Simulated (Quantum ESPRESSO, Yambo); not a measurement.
An input for Yambo 5.3.0 (SnSe2 (1T monolayer)):

```
optics
bss
bse
em1s
dipoles
rim_cut
rim_w
RandQpts= 3000000
RandGvec= 100 RL
CUTGeo= "slab z"
RandGvecW= 9 RL
Chimod= "HARTREE"
BSKmod= "SEX"
BSEmod= "resonant"
BSSmod= "h"
BSENGexx= 20 Ry
BSENGBlk= 4 Ry
% BSEQptR
 1 | 1 |
%
% BSEBands
 67 | 76 |
%
% BEnRange
 0 | 7 | eV
%
% BDmRange
 0.1 | 0.1 | eV
%
BEnSteps= 141
% BLongDir
 1 | 0 | 0 |
%
% BndsRnXs
 45 | 116 |
%
NGsBlkXs= 4 Ry
% LongDrXs
 1 | 1 | 0 |
%
% KfnQP_E
 1.128 | 1.0 | 1.0 |
%
BSHayTrs= -0.02
FFTGvecs= 47 Ry
```

```sh
OMP_NUM_THREADS=4 mpirun -n 4 yambo -F bse8.in -J bse8,bse7_W -C bse8 > bse8.log
```

The stored states that it reads are on a 21×21×1 mesh. The cell holds 3 atoms: 1 Sn and 2 Se. Cell: a = 3.872 Å, b = 3.872 Å, c = 15.000 Å, α = 90.0°, β = 90.0°, γ = 120.0°. Vacuum lies along c.

Question: How long will it take on 4 MPI ranks of Arm Neoverse V2, shared host, and how much memory?

It took 4.3 min; on shared hardware allow 2.1 min to 8.6 min. Peak host memory was 3.8 GiB.

The kernel grows as the square of the matrix size, and full diagonalisation as its cube.

[Paths, hosts, dates, memory and timing lines, banners, echoed tables and standing remarks are left out of the program output.]

[Logs are printed without paths, hosts, clocks, repeated set-up lines and the standing remarks that a program may print on its own settings, such as how far it seeks lower states.]

[Runs of the session that timed out or met a known fault of the program may be left out.]

[Hosts, paths, dates, database ids (printed as entryN), source tags and the programs' standing remarks are cut or masked in the printed files.]

[This study's Quantum ESPRESSO runs used version 7.5.]
